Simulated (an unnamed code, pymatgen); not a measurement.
# An unknown phase: cell and symmetry from its lines

Radiation: X-rays of λ = 0.7749 Å. One phase. Its formula is Ti2Mn. Its calculated density is 5.69 g/cm³.

Simulated with pymatgen: kinematic powder X-ray diffraction, neutral independent atoms without anomalous dispersion, Lorentz-polarisation factor of an unpolarised beam without monochromator; no thermal factor. Listed are lines of intensity 0.5 or more between 1° and 40°.

```
2θ (°)      I
10.882   31.9
16.907    5.8
19.224  100.0
20.150   53.8
21.864   29.4
22.955   79.9
24.482   50.5
27.767    1.9
29.272    0.9
29.904    1.1
30.931   22.4
31.114    0.9
33.054    1.2
33.244   24.4
34.198    9.8
34.897    8.6
35.618   10.7
35.990    2.0
37.351   27.5
39.018    3.3
39.983    0.7
```

Find the lattice, the cell and the symmetry.

The lines index on tetragonal axes, where 1/d² = (h² + k²)/a² + l²/c². Least squares over the listed lines gives 1/a² = 0.029947 and 1/c² = 0.035992 Å⁻².

| 2θ (°) | 1/d² obs | hkl | 1/d² calc |
| --- | --- | --- | --- |
| 10.882 | 0.05989 | 110 | 0.05989 |
| 16.907 | 0.14396 | 002 | 0.14397 |
| 19.224 | 0.18573 | 211 | 0.18573 |
| 20.150 | 0.20386 | 112 | 0.20386 |
| 21.864 | 0.23958 | 220 | 0.23958 |
| 22.955 | 0.26376 | 202 | 0.26376 |
| 24.482 | 0.29946 | 310 | 0.29947 |
| 27.767 | 0.38353 | 222 | 0.38354 |
| 29.272 | 0.42531 | 321 | 0.42530 |
| 29.904 | 0.44345 | 312 | 0.44344 |
| 30.931 | 0.47367 | 213 | 0.47367 |
| 31.114 | 0.47916 | 400 | 0.47915 |
| 33.054 | 0.53905 | 330 | 0.53904 |
| 33.244 | 0.54509 | 411 | 0.54509 |
| 34.198 | 0.57588 | 004 | 0.57588 |
| 34.897 | 0.59892 | 420 | 0.59894 |
| 35.618 | 0.62312 | 402 | 0.62312 |
| 35.990 | 0.63577 | 114 | 0.63577 |
| 37.351 | 0.68302 | 332 | 0.68301 |
| 39.018 | 0.74292 | 422 | 0.74291 |
| 39.983 | 0.77861 | 510 | 0.77862 |

Cell: a = 5.7786 Å, c = 5.2710 Å; volume 176.0 Å³.

All indices obey h+k+l=2n, so the lattice is body-centred (I). Further conditions: 0kl: l=2n (conditions on zones mark glide planes, those on rows screw axes). Absences alone leave I4cm, I-4c2 and I4/mcm; intensities must choose among them.

Z = ρV/(1.6605 M) = 5.69 × 176.0/(1.6605 × 150.67) = 4.00, so Z = 4.

Structure used (Ti₂Mn, I4/mcm (no. 140)):

| site | atom | x | y | z |
| --- | --- | --- | --- | --- |
| 4a | Mn | 0 | 0 | 3/4 |
| 8h | Ti | 0.1753 | 0.3247 | 1/2 |

The structure is made up (other elements in a known structure type) and was relaxed with DFT (PBEsol) in that symmetry; it need not be stable.

Wall times of the underlying runs (Ti2Mn), all on 4 threads of Arm Neoverse V2, shared host:

| program | run | level | atoms | k-mesh | cutoff | wall time |
| --- | --- | --- | --- | --- | --- | --- |
| pymatgen | X-ray powder pattern | – | – | – | – | 1.3 s |
| unnamed code | cell relaxation | PBEsol, spin-polarised | 6 | 7×7×7 | 420 eV | 58 s |

[Logs are printed without paths, hosts, clocks, repeated set-up lines and the standing remarks that a program may print on its own settings, such as how far it seeks lower states.]

[A formula made up here can match a known compound.]
